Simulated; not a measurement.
# NaTlF2 (invented, alpha-NaFeO2 type): doping and the phonons, part 2 of 3

Does heavy doping soften NaTlF2 (invented, alpha-NaFeO2 type)? The cell was relaxed beforehand at this level; its volume lies 0.7 % over that of the starting entry.

DFT PBE, scalar-relativistic, plane waves, PAW.

So far. Step 2 (Tight relaxation): Little changed from the start: no atom moved by 0.005 Å and no cell edge by 0.1 %. The relaxed cell has a = 3.599, c = 18.714 Å (conventional setting).

## 6. Phonons, charge -0.16 e/cell

Input file input.yaml:

```yaml
crystal:
  lattice:
    - [1.7997219348, 1.0390699435, 6.2380823968]
    - [-1.7997219348, 1.0390699435, 6.2380823968]
    - [0.0, -2.0781398871, 6.2380823968]
  atoms:
    - { symbol: Na, position: [1.0, 0.0, 0.0] }
    - { symbol: Tl, position: [0.5, 0.5, 0.5] }
    - { symbol: F, position: [0.2659761882, 0.2659761882, 0.2659761882] }
    - { symbol: F, position: [0.7340238118, 0.7340238118, 0.7340238118] }
total_charge: -0.16
kpoints:
  mp_grid: { grid: [12, 12, 12] }
hamiltonian:
  xc: pbe
scf:
  occupations: { method: fermi_dirac, width: 0.05 }
  n_extra_bands: 10
output:
  eigenvalues: true
phonons:
  method: dfpt
```

On the command line:

```console
$ dft run input.yaml --threads 4 --pin off --max-ram 8192MiB --backend cpu --events-out ev --progress --plain --runs-dir out
```

Numbers of over 12 decimals in the logs are rounded to 6 here.

Output:

```text
[...]
Crystal: 4 atoms, lattice volume = 69.993 Å³
Basis set: ecut = 420 eV, 1335 PW (Γ), exchange–correlation on 90×90×90 points (8 copies of the dense FFT grid, shifted against one another)
Bands: 29, of which v1, the nominal top of the filled ones, is band 18 counted from 1 (17 counted from 0)
Symmetry: 12 space group operations
k-points: 476 of 1728 (irreducible under 2 space group operations, time reversal used)
[...]
k-point 1: bands = [... 14 lower, 2.1365, 2.1806, 2.2011, 2.6774, 8.4480, 11.0260, 13.6385, 14.3774, ... 7 higher]
  k-point 2: bands = [... 14 lower, 2.1089, 2.1713, 2.2032, 2.9844, 8.8130, 11.2035, 11.9941, 13.8520, ... 7 higher]
  k-point 475: bands = [... 14 lower, 2.0570, 2.3010, 2.3010, 3.3491, 7.1792, 13.8443, 13.9300, 14.6307, ... 7 higher]
[...]
ASR residual: 6.249e-5 → 0.000e0 eV/Å²; symmetrization residual: 1.245e-5 eV/Å²
  ASR residual per site (eV/Å²): 6.25e-5 4.47e-5 3.76e-5 3.76e-5
[...]
[key lines of the parts left out:]
SCF converged after 11 iterations
Free energy (F): -14549.317464 eV
Fermi energy:    6.996656 eV
```

The job ended after 3 min (4 threads of Arm Neoverse V2, shared host; peak memory 2.4 GiB).

## 7. Ground state, charge -0.04 e/cell

input.yaml, as its differences from that of step 6:

```diff
@@ -10,3 +10,3 @@
     - { symbol: F, position: [0.7340238118, 0.7340238118, 0.7340238118] }
-total_charge: -0.16
+total_charge: -0.04
 kpoints:
@@ -19,4 +19,5 @@
 output:
+  forces: true
+  stress: true
   eigenvalues: true
-phonons:
-  method: dfpt
+  populations: true
```

Output:

```text
[...]
Crystal: 4 atoms, lattice volume = 69.993 Å³
Basis set: ecut = 420 eV, 1335 PW (Γ), FFT grids on a1−a3, a2−a3, a3, exchange–correlation on 50×50×90 points (8 copies of the dense FFT grid, shifted against one another)
Bands: 29, of which v1, the nominal top of the filled ones, is band 18 counted from 1 (17 counted from 0)
Symmetry: 12 space group operations
[...]
k-point 2: bands = [... 14 lower, 2.1544, 2.2149, 2.2338, 3.0024, 8.8454, 11.2816, 11.9738, 13.7647, ... 7 higher]
  k-point 188: bands = [... 14 lower, 2.1031, 2.3440, 2.3440, 3.3559, 7.2473, 13.9415, 14.0381, 14.5465, ... 7 higher]
--- Löwdin populations: 4 sites ---
  site symbol       q [e]
     0     Na      8.2089
     1     Tl     12.5116
     2      F      7.6194
     3      F      7.6194
  spilling = 0.002243 (of n_electrons = 36.040000)
[key lines of the parts left out:]
SCF converged after 8 iterations
Free energy (F): -14550.143513 eV
Fermi energy:    6.748828 eV
P = ⅓ Tr σ = -0.1412 GPa (-1.412 kbar)
```

Wall time 5.1 s (4 threads); peak memory 0.63 GiB; 19 s of CPU time.

## 8. Phonons, charge -0.04 e/cell

input.yaml, as its differences from that of step 7:

```diff
@@ -19,5 +19,4 @@
 output:
-  forces: true
-  stress: true
   eigenvalues: true
-  populations: true
+phonons:
+  method: dfpt
```

Output:

```text
[...]
Crystal: 4 atoms, lattice volume = 69.993 Å³
Basis set: ecut = 420 eV, 1335 PW (Γ), exchange–correlation on 90×90×90 points (8 copies of the dense FFT grid, shifted against one another)
Bands: 29, of which v1, the nominal top of the filled ones, is band 18 counted from 1 (17 counted from 0)
Symmetry: 12 space group operations
k-points: 476 of 1728 (irreducible under 2 space group operations, time reversal used)
[...]
k-point 1: bands = [... 14 lower, 2.1822, 2.2184, 2.2446, 2.7037, 8.4816, 11.1559, 13.5632, 14.2940, ... 7 higher]
  k-point 2: bands = [... 14 lower, 2.1545, 2.2149, 2.2339, 3.0025, 8.8456, 11.2816, 11.9739, 13.7647, ... 7 higher]
  k-point 475: bands = [... 14 lower, 2.1032, 2.3440, 2.3440, 3.3559, 7.2474, 13.9416, 14.0382, 14.5466, ... 7 higher]
[...]
ASR residual: 3.126e-5 → 0.000e0 eV/Å²; symmetrization residual: 1.658e-5 eV/Å²
  ASR residual per site (eV/Å²): 3.02e-5 7.85e-6 3.13e-5 3.13e-5
[...]
[key lines of the parts left out:]
SCF converged after 13 iterations
Free energy (F): -14550.143513 eV
Fermi energy:    6.749038 eV
```

Wall time 3.1 min (4 threads); peak memory 2.4 GiB; 12 min of CPU time.

## 9. Ground state, charge 0 e/cell

input.yaml, as its differences from that of step 8:

```diff
@@ -10,3 +10,2 @@
     - { symbol: F, position: [0.7340238118, 0.7340238118, 0.7340238118] }
-total_charge: -0.04
 kpoints:
@@ -19,4 +18,5 @@
 output:
+  forces: true
+  stress: true
   eigenvalues: true
-phonons:
-  method: dfpt
+  populations: true
```

Output:

```text
[...]
Crystal: 4 atoms, lattice volume = 69.993 Å³
Basis set: ecut = 420 eV, 1335 PW (Γ), FFT grids on a1−a3, a2−a3, a3, exchange–correlation on 50×50×90 points (8 copies of the dense FFT grid, shifted against one another)
Bands: 28, of which v1, the nominal top of the filled ones, is band 18 counted from 1 (17 counted from 0)
Symmetry: 12 space group operations
[...]
k-point 2: bands = [... 14 lower, 2.1690, 2.2288, 2.2434, 3.0082, 8.8569, 11.3025, 11.9735, 13.7363, ... 6 higher]
  k-point 188: bands = [... 14 lower, 2.1179, 2.3577, 2.3577, 3.3577, 7.2702, 13.9746, 14.0745, 14.5189, ... 6 higher]
--- Löwdin populations: 4 sites ---
  site symbol       q [e]
     0     Na      8.2072
     1     Tl     12.4826
     2      F      7.6153
     3      F      7.6153
  spilling = 0.002209 (of n_electrons = 36.000000)
[key lines of the parts left out:]
SCF converged after 6 iterations
Free energy (F): -14550.409478 eV
Fermi energy:    5.239427 eV
P = ⅓ Tr σ = -0.0038 GPa (-0.038 kbar)
```

Elapsed: 4.3 s, on 4 threads; peak memory 0.62 GiB.

At this level the gap is 2.82 eV on the k-mesh of the self-consistent run, which can miss the band edges.

## 10. Phonons, charge 0 e/cell

input.yaml, as its differences from that of step 9:

```diff
@@ -18,5 +18,4 @@
 output:
-  forces: true
-  stress: true
   eigenvalues: true
-  populations: true
+phonons:
+  method: dfpt
```

Output:

```text
[...]
Crystal: 4 atoms, lattice volume = 69.993 Å³
Basis set: ecut = 420 eV, 1335 PW (Γ), exchange–correlation on 90×90×90 points (8 copies of the dense FFT grid, shifted against one another)
Bands: 28, of which v1, the nominal top of the filled ones, is band 18 counted from 1 (17 counted from 0)
Symmetry: 12 space group operations
k-points: 476 of 1728 (irreducible under 2 space group operations, time reversal used)
[...]
k-point 1: bands = [... 14 lower, 2.1968, 2.2305, 2.2585, 2.7121, 8.4932, 11.1992, 13.5389, 14.2666, ... 6 higher]
  k-point 2: bands = [... 14 lower, 2.1691, 2.2289, 2.2435, 3.0082, 8.8568, 11.3025, 11.9736, 13.7363, ... 6 higher]
  k-point 475: bands = [... 14 lower, 2.1179, 2.3577, 2.3577, 3.3577, 7.2702, 13.9746, 14.0744, 14.5189, ... 6 higher]
[...]
ASR residual: 3.197e-5 → 0.000e0 eV/Å²; symmetrization residual: 1.518e-5 eV/Å²
  ASR residual per site (eV/Å²): 1.32e-5 2.58e-5 3.20e-5 3.20e-5
[...]
[key lines of the parts left out:]
SCF converged after 9 iterations
Free energy (F): -14550.409477 eV
Fermi energy:    5.239415 eV
```

The job ended after 2.8 min (4 threads; peak memory 2.3 GiB).

## 11. Self-consistent run, charge 0.04 e/cell

input.yaml, as its differences from that of step 10:

```diff
@@ -10,2 +10,3 @@
     - { symbol: F, position: [0.7340238118, 0.7340238118, 0.7340238118] }
+total_charge: 0.04
 kpoints:
@@ -18,4 +19,5 @@
 output:
+  forces: true
+  stress: true
   eigenvalues: true
-phonons:
-  method: dfpt
+  populations: true
```

Output:

```text
[...]
Crystal: 4 atoms, lattice volume = 69.993 Å³
Basis set: ecut = 420 eV, 1335 PW (Γ), FFT grids on a1−a3, a2−a3, a3, exchange–correlation on 50×50×90 points (8 copies of the dense FFT grid, shifted against one another)
Bands: 28, of which v1, the nominal top of the filled ones, is band 18 counted from 1 (17 counted from 0)
Symmetry: 12 space group operations
[...]
k-point 2: bands = [... 14 lower, 2.1481, 2.2073, 2.2231, 2.9893, 8.8582, 11.3120, 11.9739, 13.7256, ... 6 higher]
  k-point 188: bands = [... 14 lower, 2.0971, 2.3356, 2.3356, 3.3372, 7.2806, 13.9877, 14.0947, 14.5087, ... 6 higher]
--- Löwdin populations: 4 sites ---
  site symbol       q [e]
     0     Na      8.2053
     1     Tl     12.4622
     2      F      7.6073
     3      F      7.6073
  spilling = 0.002166 (of n_electrons = 35.960000)
[key lines of the parts left out:]
SCF converged after 6 iterations
Free energy (F): -14550.564309 eV
Fermi energy:    3.806074 eV
P = ⅓ Tr σ = -0.0360 GPa (-0.360 kbar)
```

It took 4.6 s on 4 threads; peak memory 0.63 GiB; 17 s of CPU time.

## 12. Phonons, charge 0.04 e/cell

input.yaml, as its differences from that of step 11:

```diff
@@ -19,5 +19,4 @@
 output:
-  forces: true
-  stress: true
   eigenvalues: true
-  populations: true
+phonons:
+  method: dfpt
```

Output:

```text
[...]
Crystal: 4 atoms, lattice volume = 69.993 Å³
Basis set: ecut = 420 eV, 1335 PW (Γ), exchange–correlation on 90×90×90 points (8 copies of the dense FFT grid, shifted against one another)
Bands: 28, of which v1, the nominal top of the filled ones, is band 18 counted from 1 (17 counted from 0)
Symmetry: 12 space group operations
k-points: 476 of 1728 (irreducible under 2 space group operations, time reversal used)
[...]
k-point 1: bands = [... 14 lower, 2.1757, 2.2097, 2.2367, 2.6951, 8.4955, 11.2186, 13.5294, 14.2564, ... 6 higher]
  k-point 2: bands = [... 14 lower, 2.1481, 2.2073, 2.2231, 2.9893, 8.8582, 11.3120, 11.9739, 13.7255, ... 6 higher]
  k-point 475: bands = [... 14 lower, 2.0971, 2.3356, 2.3356, 3.3372, 7.2806, 13.9877, 14.0947, 14.5086, ... 6 higher]
[...]
ASR residual: 3.606e-5 → 0.000e0 eV/Å²; symmetrization residual: 1.311e-5 eV/Å²
  ASR residual per site (eV/Å²): 1.51e-5 2.88e-5 3.61e-5 3.61e-5
[...]
[key lines of the parts left out:]
SCF converged after 10 iterations
Free energy (F): -14550.564308 eV
Fermi energy:    3.806041 eV
```

Elapsed: 2.9 min, on 4 threads; peak memory 2.3 GiB.

## 13. Self-consistent run, charge 0.16 e/cell

input.yaml, as its differences from that of step 12:

```diff
@@ -10,3 +10,3 @@
     - { symbol: F, position: [0.7340238118, 0.7340238118, 0.7340238118] }
-total_charge: 0.04
+total_charge: 0.16
 kpoints:
@@ -19,4 +19,5 @@
 output:
+  forces: true
+  stress: true
   eigenvalues: true
-phonons:
-  method: dfpt
+  populations: true
```

Output:

```text
[...]
Crystal: 4 atoms, lattice volume = 69.993 Å³
Basis set: ecut = 420 eV, 1335 PW (Γ), FFT grids on a1−a3, a2−a3, a3, exchange–correlation on 50×50×90 points (8 copies of the dense FFT grid, shifted against one another)
Bands: 28, of which v1, the nominal top of the filled ones, is band 18 counted from 1 (17 counted from 0)
Symmetry: 12 space group operations
[...]
k-point 2: bands = [... 14 lower, 2.0838, 2.1413, 2.1602, 2.9310, 8.8624, 11.3374, 11.9790, 13.6937, ... 6 higher]
  k-point 188: bands = [... 14 lower, 2.0331, 2.2678, 2.2678, 3.2737, 7.3118, 14.0272, 14.1558, 14.4783, ... 6 higher]
--- Löwdin populations: 4 sites ---
  site symbol       q [e]
     0     Na      8.1999
     1     Tl     12.4014
     2      F      7.5828
     3      F      7.5828
  spilling = 0.002041 (of n_electrons = 35.840000)
[key lines of the parts left out:]
SCF converged after 8 iterations
Free energy (F): -14551.010609 eV
Fermi energy:    3.647709 eV
P = ⅓ Tr σ = -0.1150 GPa (-1.150 kbar)
```

It took 5 s on 4 threads; peak memory 0.62 GiB.

## 14. Phonons, charge 0.16 e/cell

input.yaml, as its differences from that of step 13:

```diff
@@ -19,5 +19,4 @@
 output:
-  forces: true
-  stress: true
   eigenvalues: true
-  populations: true
+phonons:
+  method: dfpt
```

Output:

```text
[...]
Crystal: 4 atoms, lattice volume = 69.993 Å³
Basis set: ecut = 420 eV, 1335 PW (Γ), exchange–correlation on 90×90×90 points (8 copies of the dense FFT grid, shifted against one another)
Bands: 28, of which v1, the nominal top of the filled ones, is band 18 counted from 1 (17 counted from 0)
Symmetry: 12 space group operations
k-points: 476 of 1728 (irreducible under 2 space group operations, time reversal used)
[...]
k-point 1: bands = [... 14 lower, 2.1109, 2.1457, 2.1701, 2.6428, 8.5027, 11.2768, 13.5014, 14.2265, ... 6 higher]
  k-point 2: bands = [... 14 lower, 2.0838, 2.1413, 2.1602, 2.9310, 8.8624, 11.3374, 11.9790, 13.6937, ... 6 higher]
  k-point 475: bands = [... 14 lower, 2.0331, 2.2678, 2.2678, 3.2737, 7.3118, 14.0272, 14.1558, 14.4783, ... 6 higher]
[...]
ASR residual: 6.373e-5 → 0.000e0 eV/Å²; symmetrization residual: 1.689e-5 eV/Å²
  ASR residual per site (eV/Å²): 6.37e-5 4.37e-5 1.76e-5 1.76e-5
[...]
[key lines of the parts left out:]
SCF converged after 10 iterations
Free energy (F): -14551.010609 eV
Fermi energy:    3.647717 eV
```

Wall time 2.9 min (4 threads); peak memory 2.3 GiB; 11 min of CPU time.

## 15. Self-consistent run, charge 0.4 e/cell

input.yaml, as its differences from that of step 14:

```diff
@@ -10,3 +10,3 @@
     - { symbol: F, position: [0.7340238118, 0.7340238118, 0.7340238118] }
-total_charge: 0.16
+total_charge: 0.4
 kpoints:
@@ -19,4 +19,5 @@
 output:
+  forces: true
+  stress: true
   eigenvalues: true
-phonons:
-  method: dfpt
+  populations: true
```

Output:

```text
[...]
Crystal: 4 atoms, lattice volume = 69.993 Å³
Basis set: ecut = 420 eV, 1335 PW (Γ), FFT grids on a1−a3, a2−a3, a3, exchange–correlation on 50×50×90 points (8 copies of the dense FFT grid, shifted against one another)
Bands: 28, of which v1, the nominal top of the filled ones, is band 18 counted from 1 (17 counted from 0)
Symmetry: 12 space group operations
[...]
k-point 2: bands = [... 14 lower, 1.9503, 2.0045, 2.0269, 2.8086, 8.8711, 11.3717, 12.0081, 13.6320, ... 6 higher]
  k-point 188: bands = [... 14 lower, 1.9002, 2.1274, 2.1274, 3.1384, 7.3735, 14.1069, 14.2782, 14.4193, ... 6 higher]
--- Löwdin populations: 4 sites ---
  site symbol       q [e]
     0     Na      8.1892
     1     Tl     12.2806
     2      F      7.5330
     3      F      7.5330
  spilling = 0.001806 (of n_electrons = 35.600000)
[key lines of the parts left out:]
SCF converged after 9 iterations
Free energy (F): -14551.858214 eV
Fermi energy:    3.421934 eV
P = ⅓ Tr σ = -0.2122 GPa (-2.122 kbar)
```

Run time: 5.2 s. Hardware: 4 threads; peak memory 0.63 GiB.

(Continued in part 3 of 3.)

[Launcher and loader lines and one remark on files are left out of these logs.]

[Logs are printed without paths, hosts, clocks, repeated set-up lines and the standing remarks that a program may print on its own settings, such as how far it seeks lower states.]

[Hosts, paths, dates, database ids (printed as entryN), source tags and the programs' standing remarks are cut or masked in the printed files.]
